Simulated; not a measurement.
**The 1T-SrClI bilayer (AA) under a gate**

Wanted: Fermi level and gate voltage of the 1T-SrClI bilayer (AA) as it is charged.

Calculated with an electronic-structure code; plane-wave DFT, PBE-D3(BJ), built-in PAW.

### Step 1. The structure

The cell holds 6 atoms: 2 I, 2 Sr and 2 Cl. Cell: a = 4.265 Å, b = 4.265 Å, c = 52.015 Å, α = 90.0°, β = 90.0°, γ = 120.0°. Regions: layer 1: 1T-SrClI, 3 atoms (1 I, 1 Sr and 1 Cl); layer 2: 1T-SrClI, 3 atoms (1 I, 1 Sr and 1 Cl). Vacuum lies along c.

### Step 2. Relaxing the slab

The starting cell is a guess, so the in-plane lattice and the atoms are relaxed first, with the slab cut off from its images along the normal.

Contents of input.yaml:

```yaml
crystal:
  lattice:
    - [4.265215, 0.0, 0.0]
    - [-2.1326075, 3.6937845426, 0.0]
    - [0.0, 0.0, 52.0149562047]
  atoms:
    - { symbol: I, position: [0.6666666667, 0.3333333333, 0.3989237234] }
    - { symbol: Sr, position: [0.0, 0.0, 0.4400670235] }
    - { symbol: Cl, position: [0.3333333333, 0.6666666667, 0.4692396165] }
    - { symbol: I, position: [0.6666666667, 0.3333333333, 0.5307603835] }
    - { symbol: Sr, position: [0.0, 0.0, 0.5719036837] }
    - { symbol: Cl, position: [0.3333333333, 0.6666666667, 0.6010762766] }
  periodic: [true, true, false]
kpoints:
  mp_grid: { grid: [12, 12, 1] }
hamiltonian:
  xc: pbe
  dispersion: d3bj
scf:
  occupations: { method: fermi_dirac, width: 0.05 }
  convergence: { dr2_threshold: 1.0e-09 }
relax:
  f_tol: 0.004
  max_steps: 90
  cell: {}
output:
  write_potential: true
  write_density: true
  volumetric_format: npy
```

Run with:

```sh
> dft run input.yaml --threads 4 --pin off --max-ram 12288MiB --backend cpu --events-out ev --progress --plain --runs-dir out
```

Numbers of over 12 decimals in the logs are rounded to 6 here.

Log:

```text
Warning: relax.cell: scf.convergence.dr2_threshold = 1e-9 eV is looser than the 1.42564062392e-10 eV advised for a relaxation that steers and ends on the stress (1e-10 eV for each atom of the cell: 6, times the square of relax.cell.stress_2d_tol = 0.05 N/m over 20.5 Å (the atoms' height at the walk's start and 5 Å past either face), 2.437e-2 GPa, over a crystal's default 0.05). What an SCF threshold leaves in a stress goes as its square root, and in the free energy as the threshold itself, and one threshold admits the most on a small cell: [figures from the program's tests cut] Set scf.convergence.dr2_threshold to 1.42564062392e-10 eV or tighter. [rest of the remark cut]
Engine: dft, aarch64-unknown-linux-gnu
Pseudopotentials: kind: paw
Pseudopotential: I, paw, valence charge 17, recommended cutoff 420 eV (normal), I.paw
Pseudopotential: Sr, paw, valence charge 10, recommended cutoff 420 eV (normal), Sr.paw
Pseudopotential: Cl, paw, valence charge 7, recommended cutoff 420 eV (normal), Cl.paw
Functional definition: PBE
  parameter kappa = 0.804
  parameter beta = 0.066725
  exchange = pbe_x(kappa = kappa, mu = beta*pi^2/3)
  correlation = pbe_c(beta = beta)
Crystal: 6 atoms, lattice volume = 819.484 Å³
Basis set: ecut = 420 eV, 15935 PW (Γ), exchange–correlation on 60×60×720 points (8 copies of the dense FFT grid, shifted against one another)
Bands: 41, of which v1, the nominal top of the filled ones, is band 34 counted from 1 (33 counted from 0)
Symmetry: 6 space group operations
Space group: P3m1 (ITA 156), of the structure as read, at distance tolerance 9.4e-5 Å
k-points: 19 of 144 (time reversal used)
Non-local potential: I, projectors of the file, l = 0: 2, l = 1: 2, l = 2: 2, l = 3: 2
Non-local potential: Sr, projectors of the file, l = 0: 3, l = 1: 2, l = 2: 2
Non-local potential: Cl, projectors of the file, l = 0: 2, l = 1: 2, l = 2: 2
PAW form: soft (Blöchl's): semilocal exchange-correlation on the pseudo side does not see the compensation charge
PAW one-centre angular grid: I, 590 points (default); XC on 64 Gauss nodes
PAW one-centre angular grid: Sr, 110 points (default); XC on 64 Gauss nodes
PAW one-centre angular grid: Cl, 110 points (default); XC on 64 Gauss nodes
Initial density: superposition of atomic densities (neutral atoms: chi_scale 0, normalization atom), corrected by the library's trained network
Initial wavefunctions: pseudopotential atomic-orbital guess
Functional: x = pbe(κ = 0.804, μ = 0.219515), c = pbe(β = 0.066725)
SCF iter   1: F=—  HF=-24286.591875 eV  |F-HF|=—  |Δ(HF+E_count)|=         —  Δρ=4.53e-4  dr2=1.87e-2  ethr=1.77e-3  ⟨swp⟩=25.4  Hψ=7342  notcnv=0
preconditioner: auto → Resta (q_TF=auto, 1.802 Å⁻¹)  ε∞=1.7  [insulator: Δε(μ)=3.447 eV  Ē_g=8.319 eV  σ=0.050 eV  W_gap=1.00  n_scr=82 (ndim 8)  ℏωp=6.9 eV  f_vac=0.730  D(μ)=0.00/eV (n_scr^D=0)  ε∞_Penn≈1.7  vacuum switching on, ρ_ref=5.0e-3 e/Å³]
SCF iter   2: F=—  HF=-24286.595015 eV  |F-HF|=—  |Δ(HF+E_count)|=   3.14e-3  Δρ=4.60e-4  dr2=5.87e-3  ethr=2.74e-5  ⟨swp⟩=4.7  Hψ=2247  notcnv=0  defer=38
SCF iter   3: F=—  HF=-24286.594145 eV  |F-HF|=—  |Δ(HF+E_count)|=   8.70e-4  Δρ=1.85e-4  dr2=5.62e-4  ethr=8.64e-6  ⟨swp⟩=2.4  Hψ=933  notcnv=0  defer=38
SCF iter   4: F=—  HF=-24286.594371 eV  |F-HF|=—  |Δ(HF+E_count)|=   2.27e-4  Δρ=7.34e-5  dr2=7.39e-5  ethr=8.26e-7  ⟨swp⟩=3.4  Hψ=1538  notcnv=0  defer=38
SCF iter   5: F=—  HF=-24286.594371 eV  |F-HF|=—  |Δ(HF+E_count)|=   5.89e-7  Δρ=3.17e-5  dr2=7.86e-6  ethr=1.09e-7  ⟨swp⟩=2.6  Hψ=1261  notcnv=0  defer=38
SCF iter   6: F=—  HF=-24286.594379 eV  |F-HF|=—  |Δ(HF+E_count)|=   8.08e-6  Δρ=1.40e-5  dr2=6.25e-6  ethr=1.16e-8  ⟨swp⟩=3.0  Hψ=1486  notcnv=0  defer=38
SCF iter   7: F=—  HF=-24286.594016 eV  |F-HF|=—  |Δ(HF+E_count)|=   3.62e-4  Δρ=5.58e-6  dr2=5.85e-7  ethr=9.20e-9  ⟨swp⟩=2.8  Hψ=1146  notcnv=0  defer=38
SCF iter   8: F=—  HF=-24286.594016 eV  |F-HF|=—  |Δ(HF+E_count)|=   4.85e-8  Δρ=1.48e-6  dr2=2.87e-8  ethr=8.60e-10  ⟨swp⟩=3.0  Hψ=1477  notcnv=0  defer=38
SCF iter   9: F=—  HF=-24286.594017 eV  |F-HF|=—  |Δ(HF+E_count)|=   5.70e-8  Δρ=4.44e-7  dr2=2.17e-9  ethr=4.22e-11  ⟨swp⟩=3.2  Hψ=1458  notcnv=0  defer=38
SCF iter  10: F=-24286.594017 eV  HF=-24286.594017 eV  |F-HF|=2.33e-10  |Δ(HF+E_count)|=   5.91e-9  Δρ=1.67e-7  dr2=3.01e-10  ethr=1.47e-12  ⟨swp⟩=11.9  Hψ=5962  notcnv=0
SCF 1 converged in 10 iterations: F = -24286.594017 eV  dr2 = 3.01e-10
  greatest PAW one-centre occupation: 0.999 electrons in one spin orbital (limit 2), on the I atom at site 3 (counted from 0), in its partial waves of l = 2
relax step   1: F+E_penalty+E_count = -24286.59401651 eV  Δ(F+E_penalty+E_count) = +0.000e0 eV  max|allowed force component| = 3.316e-1 eV/Å  Δτ_max = 0.0000 Å  P = +2.530 N/m  Ω = 819.484 Å³  fix = [c, alpha, beta]  reactions: c +0.000 N/m  (10 SCF iters, accepted)
Crystal: 6 atoms, lattice volume = 857.543 Å³
Basis set: ecut = 420 eV, 16859 PW (Γ), exchange–correlation on 60×60×720 points (8 copies of the dense FFT grid, shifted against one another)
Initial density: handed on by an earlier stage of this run
Initial wavefunctions: those handed on with the density
iter 1 solved again at ethr=1.04e-4 eV; its pass at ethr=3.10e-3 eV (dr2=7.10e-2 eV) is discarded
SCF iter   1: F=—  HF=-24286.770227 eV  |F-HF|=—  |Δ(HF+E_count)|=         —  Δρ=2.36e-3  dr2=7.11e-2  ethr=1.04e-4  ⟨swp⟩=3.8  Hψ=6401  notcnv=0  defer=1
preconditioner: auto → Resta (q_TF=auto, 1.788 Å⁻¹)  ε∞=1.6  [insulator: Δε(μ)=3.428 eV  Ē_g=8.340 eV  σ=0.050 eV  W_gap=1.00  n_scr=94 (ndim 8)  ℏωp=6.7 eV  f_vac=0.739  D(μ)=0.00/eV (n_scr^D=0)  ε∞_Penn≈1.6  vacuum switching on, ρ_ref=5.0e-3 e/Å³]
SCF iter   2: F=—  HF=-24286.758630 eV  |F-HF|=—  |Δ(HF+E_count)|=   1.16e-2  Δρ=1.06e-3  dr2=1.03e-2  ethr=1.04e-4  ⟨swp⟩=4.6  Hψ=1433  notcnv=0
SCF iter   3: F=—  HF=-24286.758310 eV  |F-HF|=—  |Δ(HF+E_count)|=   3.20e-4  Δρ=5.34e-4  dr2=2.91e-3  ethr=1.51e-5  ⟨swp⟩=3.2  Hψ=1363  notcnv=0  defer=1
SCF iter   4: F=—  HF=-24286.758549 eV  |F-HF|=—  |Δ(HF+E_count)|=   2.39e-4  Δρ=1.29e-4  dr2=3.05e-4  ethr=4.28e-6  ⟨swp⟩=2.5  Hψ=1308  notcnv=0  defer=1
SCF iter   5: F=—  HF=-24286.758537 eV  |F-HF|=—  |Δ(HF+E_count)|=   1.19e-5  Δρ=4.78e-5  dr2=1.79e-5  ethr=4.49e-7  ⟨swp⟩=3.0  Hψ=1376  notcnv=0  defer=1
SCF iter   6: F=—  HF=-24286.758538 eV  |F-HF|=—  |Δ(HF+E_count)|=   1.35e-6  Δρ=1.08e-5  dr2=9.06e-7  ethr=2.63e-8  ⟨swp⟩=2.8  Hψ=1232  notcnv=0  defer=1
SCF iter   7: F=—  HF=-24286.758180 eV  |F-HF|=—  |Δ(HF+E_count)|=   3.58e-4  Δρ=2.92e-6  dr2=2.29e-7  ethr=1.33e-9  ⟨swp⟩=3.1  Hψ=1604  notcnv=0  defer=1
[...]
relax step   4: F+E_penalty+E_count = -24286.84955709 eV  Δ(F+E_penalty+E_count) = -1.172e-2 eV  max|allowed force component| = 7.166e-2 eV/Å  Δτ_max = 0.1239 Å  P = +0.212 N/m  Ω = 928.570 Å³  energy of the carried Pulay correction = -1.201e-3 eV  fix = [c, alpha, beta]  reactions: c +0.000 N/m  (9 SCF iters, accepted)
[...]
relax step   5: F+E_penalty+E_count = -24286.85115638 eV  Δ(F+E_penalty+E_count) = -1.599e-3 eV  max|allowed force component| = 7.055e-3 eV/Å  Δτ_max = 0.0262 Å  P = +0.023 N/m  Ω = 929.517 Å³  energy of the carried Pulay correction = -1.211e-3 eV  fix = [c, alpha, beta]  reactions: c +0.000 N/m  (8 SCF iters, accepted)
[...]
relax step   6: F+E_penalty+E_count = -24286.85118053 eV  Δ(F+E_penalty+E_count) = -2.415e-5 eV  max|allowed force component| = 1.213e-3 eV/Å  Δτ_max = 0.0035 Å  P = +0.008 N/m  Ω = 930.539 Å³  energy of the carried Pulay correction = -1.221e-3 eV  fix = [c, alpha, beta]  reactions: c +0.000 N/m  (6 SCF iters, accepted)
Basis set: ecut = 420 eV, 18263 PW (Γ), exchange–correlation on 64×64×720 points (8 copies of the dense FFT grid, shifted against one another)
Initial wavefunctions: pseudopotential atomic-orbital guess (no wavefunctions were taken with the density)
iter 1 solved again at ethr=1.03e-5 eV; its pass at ethr=3.10e-3 eV (dr2=7.02e-3 eV) is discarded
SCF iter   1: F=—  HF=-24286.797526 eV  |F-HF|=—  |Δ(HF+E_count)|=         —  Δρ=4.55e-4  dr2=7.31e-5  ethr=1.03e-5  ⟨swp⟩=4.2  Hψ=9562  notcnv=0
eigensolver tolerance schedule: the retry pair's looser diagonalisation over-reported the residual by 95.01 of it (diagonalisation noise at 0.46 of the residual, at the tolerance the schedule requests for it); recorded, not acted on — ethr = c·dr2/N_el stays at c = 1.0e-1
preconditioner: auto → Resta (q_TF=auto, 1.764 Å⁻¹)  ε∞=1.6  [insulator: Δε(μ)=3.623 eV  Ē_g=8.258 eV  σ=0.050 eV  W_gap=1.00  n_scr=106 (ndim 8)  ℏωp=6.4 eV  f_vac=0.749  D(μ)=0.00/eV (n_scr^D=0)  ε∞_Penn≈1.6  vacuum switching on, ρ_ref=4.9e-3 e/Å³]
SCF iter   2: F=—  HF=-24286.834476 eV  |F-HF|=—  |Δ(HF+E_count)|=   3.69e-2  Δρ=2.28e-4  dr2=2.37e-5  ethr=1.07e-7  ⟨swp⟩=4.3  Hψ=1955  notcnv=0
SCF iter   3: F=—  HF=-24286.847413 eV  |F-HF|=—  |Δ(HF+E_count)|=   1.29e-2  Δρ=1.09e-4  dr2=5.16e-6  ethr=3.48e-8  ⟨swp⟩=3.7  Hψ=1509  notcnv=0  defer=2
SCF iter   4: F=—  HF=-24286.851832 eV  |F-HF|=—  |Δ(HF+E_count)|=   4.42e-3  Δρ=3.76e-5  dr2=1.32e-6  ethr=7.59e-9  ⟨swp⟩=3.3  Hψ=1461  notcnv=0  defer=2
SCF iter   5: F=—  HF=-24286.852563 eV  |F-HF|=—  |Δ(HF+E_count)|=   7.31e-4  Δρ=4.61e-6  dr2=1.19e-7  ethr=1.94e-9  ⟨swp⟩=3.3  Hψ=1366  notcnv=0  defer=5
SCF iter   6: F=—  HF=-24286.852582 eV  |F-HF|=—  |Δ(HF+E_count)|=   1.93e-5  Δρ=8.10e-7  dr2=1.05e-8  ethr=1.75e-10  ⟨swp⟩=3.0  Hψ=1334  notcnv=0  defer=5
SCF iter   7: F=—  HF=-24286.852583 eV  |F-HF|=—  |Δ(HF+E_count)|=   4.36e-7  Δρ=2.48e-7  dr2=1.18e-9  ethr=1.54e-11  ⟨swp⟩=3.0  Hψ=1478  notcnv=0  defer=5
SCF iter   8: F=-24286.852583 eV  HF=-24286.852583 eV  |F-HF|=1.73e-9  |Δ(HF+E_count)|=   2.02e-8  Δρ=1.09e-7  dr2=3.21e-10  ethr=1.47e-12  ⟨swp⟩=22.2  Hψ=7076  notcnv=0
SCF 7 converged in 8 iterations: F = -24286.852583 eV  dr2 = 3.21e-10
relax step   7: F+E_penalty+E_count = -24286.85258277 eV  Δ(F+E_penalty+E_count) = -1.402e-3 eV  max|allowed force component| = 1.238e-3 eV/Å  Δτ_max = 0.0000 Å  P = +0.018 N/m  Ω = 930.539 Å³  fix = [c, alpha, beta]  reactions: c +0.000 N/m  stress off target by 1.82e-2 N/m on what of the cell is left free  SCF on the basis re-selected at this cell (its energy is not comparable with the rows above)  (8 SCF iters)
basis re-selected at this cell: Δ(F+E_penalty+E_count) = -1.402e-3 eV, ΔP = +0.010 N/m vs the last step (what re-selecting the basis moved, of the pressure what is left beyond the Pulay correction that the steps carried, after the strain that the cell walked since its last selection, with what the two solves' SCF thresholds leave and, on support functions, any second-order correction that the steps lacked; it is no measure of the basis error at this ecutwfc). The dense FFT grid was sized anew with the basis: this SCF ran on 32×32×360 points, the steps before it on 30×30×360, so part of this shift can come from that change (see relax.cell in the input reference). [rest of the remark cut]
WARN: The output density's exchange-correlation potential varies sharply where the density is thin. Do not read a vacuum level from v_tot or v_xc, or from such a field of the output density. On a cell that repeats whose density bears no net charge and no dipole along the vacuum's axis use v_es (v_loc + v_h of the components); under efield.dipole_correction with no amplitude use v_es + v_field, which holds any externa [...]
SCF converged after 8 iterations
Free energy (F): -24286.852583 eV
Harris-Foulkes:  -24286.852583 eV  (|F-HF|=1.73e-9)
Internal energy: -24286.852583 eV  (E = F + TS)
E sigma→0 (E₀):  -24286.852583 eV
Fermi energy:    -4.407673 eV
--- Per-component energies (eV) ---
  E_band       = -1763.825581
  E_kinetic    = 1190.663438
  E_local      = -217883.542509  (includes V_loc(G=0)·N_el)
  E_nonlocal   = 280.305957
  E_hartree    = 108193.072758
  E_xc         = -818.297414
  E_vxc        = -826.841291  (∫ρ·V_xc dr)
  E_paw        = -16341.784733  (= ΣΔE_a)
  E_vpaw       = -910.557955  (= ΣTr[D̂ρ^β])
  E_aug_tail   = 0.000150  (compensation charges beyond the density's cutoff)
  E_ewald      = 101093.908060
  E_disp       = -1.178290  (pairwise vdW)
  E_smearing   = -0.000000  (= −TS)
  E_closure    = 0.000000  (closes the sum)
  Σ components = -24286.852583   (vs F -24286.852583, Δ=0.00e0)
--- Forces (eV/Å), atoms counted from 1 ---
  atom   1  I      0.00000000     0.00000000    -0.00113020
  atom   2  Sr     0.00000000    -0.00000000     0.00123684
  atom   3  Cl     0.00000000    -0.00000000    -0.00053735
  atom   4  I     -0.00000000     0.00000000    -0.00059772
  atom   5  Sr    -0.00000000    -0.00000000     0.00111004
  atom   6  Cl     0.00000000    -0.00000000    -0.00008595
  max |Σ_I F_I| component: 4.35e-6 eV/Å
--- 2D stress c σ (N/m, compression-positive) ---
        0.018214      -0.000000       0.000000
        0.000000       0.018214       0.000000
        0.000000       0.000000       0.000000
  P = ½ c Tr σ = 0.0182 N/m
--- Band table (eV; the first three rows and the last of 19) ---
  k-point 0: bands = [... 30 lower, -7.0079, -6.8511, -6.2250, -6.2250, -2.5886 (-2.5886°), -1.6717 (-1.6717°), -1.6685 (-1.6685°), -1.6685 (-1.6685°), ... 3 higher]
  k-point 1: bands = [... 30 lower, -7.0355, -6.8418, -6.3438, -6.2535, -2.4599 (-2.4599°), -1.8264 (-1.8264°), -1.5860 (-1.5860°), -1.5359 (-1.5359°), ... 3 higher]
  k-point 2: bands = [... 30 lower, -7.1071, -6.8684, -6.5971, -6.3276, -2.2369 (-2.2369°), -1.9255 (-1.9255°), -1.4299 (-1.4299°), -1.3589 (-1.3589°), ... 3 higher]
  k-point 18: bands = [... 30 lower, -7.5489, -7.2239, -7.1233, -6.8413, -1.7127, -1.4511, -0.9918, -0.9448, ... 3 higher]
  ° read free of the cell's end (the report's vacuum.weakly_bound_levels)
--- Relaxed structure (6 steps of the walk, 6 accepted, 1 SCFs on fresh bases) ---
  F+E_penalty+E_count = -24286.85258277 eV   max|allowed force component| = 1.238e-3 eV/Å   (the final SCF, on the basis selected at the relaxed cell)
  cell:  # Å, volume = 930.5389 Å³
    - [4.545041, 0, 0]
    - [-2.272521, 3.936121, 0]
    - [0, 0, 52.0149562047]
  atoms:
    - { symbol: I, position: [0.666667, 0.333333, 0.408630] }
    - { symbol: Sr, position: [0, 0, 0.445746] }
    - { symbol: Cl, position: [0.333333, 0.666667, 0.470601] }
    - { symbol: I, position: [0.666667, 0.333333, 0.529235] }
    - { symbol: Sr, position: [0, 0, 0.566280] }
    - { symbol: Cl, position: [0.333333, 0.666667, 0.591479] }
```

It took 2.4 min on 4 threads of Arm Neoverse V1, shared host; peak memory 1.5 GiB; 9.6 min of CPU time.

Relaxation path:

```tsv
step	energy less that of the first step (eV)	largest force component (eV/Å)	volume (Å³)
1	0.0000	0.3316	819.48
2	-0.1642	0.0444	857.54
3	-0.2438	0.1106	905.97
4	-0.2555	0.0717	928.57
5	-0.2571	0.0071	929.52
6	-0.2572	0.0012	930.54
7*	-0.2586	0.0012	930.54
```

Relaxation steps marked * repeat the geometry before them on a plane-wave basis chosen anew for their cell, so energy and pressure can jump there.

Forces are held to the 6 operations that the run works with; a distortion that breaks them can't arise in this run.

```tsv
cell as run	before	after	change
a (Å)	4.265	4.545	+6.6 %
b (Å)	4.265	4.545	+6.6 %
```

The atoms that moved most (Å, along periodic axes as changes of fractional coordinates times the final cell, across vacuum about the mean position):

```tsv
atom	dx	dy	dz	length
I1	0.000	0.000	0.505	0.505
Cl6	0.000	0.000	-0.499	0.499
Sr2	0.000	0.000	0.295	0.295
Sr5	0.000	0.000	-0.292	0.292
I4	0.000	0.000	-0.079	0.079
Cl3	0.000	0.000	0.071	0.071
```

The relaxed structure:

```cif
data_structure
_symmetry_space_group_name_H-M 'P 1'
_symmetry_Int_Tables_number 1
_cell_length_a 4.5450
_cell_length_b 4.5450
_cell_length_c 52.0150
_cell_angle_alpha 90.000
_cell_angle_beta 90.000
_cell_angle_gamma 120.000
_cell_volume 930.54
loop_
_atom_site_label
_atom_site_type_symbol
_atom_site_fract_x
_atom_site_fract_y
_atom_site_fract_z
_atom_site_occupancy
I1 I 0.66667 0.33333 0.40863 1
Sr2 Sr 0.00000 0.00000 0.44575 1
Cl3 Cl 0.33333 0.66667 0.47060 1
I4 I 0.66667 0.33333 0.52923 1
Sr5 Sr 0.00000 0.00000 0.56628 1
Cl6 Cl 0.33333 0.66667 0.59148 1
```

Numbers from this step:

```
gap on the k-mesh : 3.636 eV
```

The lattice constant a goes from 4.265 to 4.545 Å.

(Continued in part 2 of 3.)

[Logs are printed without paths, hosts, clocks, repeated set-up lines and the standing remarks that a program may print on its own settings, such as how far it seeks lower states.]

[Hosts, paths, dates, database ids (printed as entryN), source tags and the programs' standing remarks are cut or masked in the printed files.]

[Maps of the electrostatic potential energy from the program leave out the sawtooth potential of an applied field or a dipole correction, so their vacuum need not be flat; planar profiles and work functions include it.]
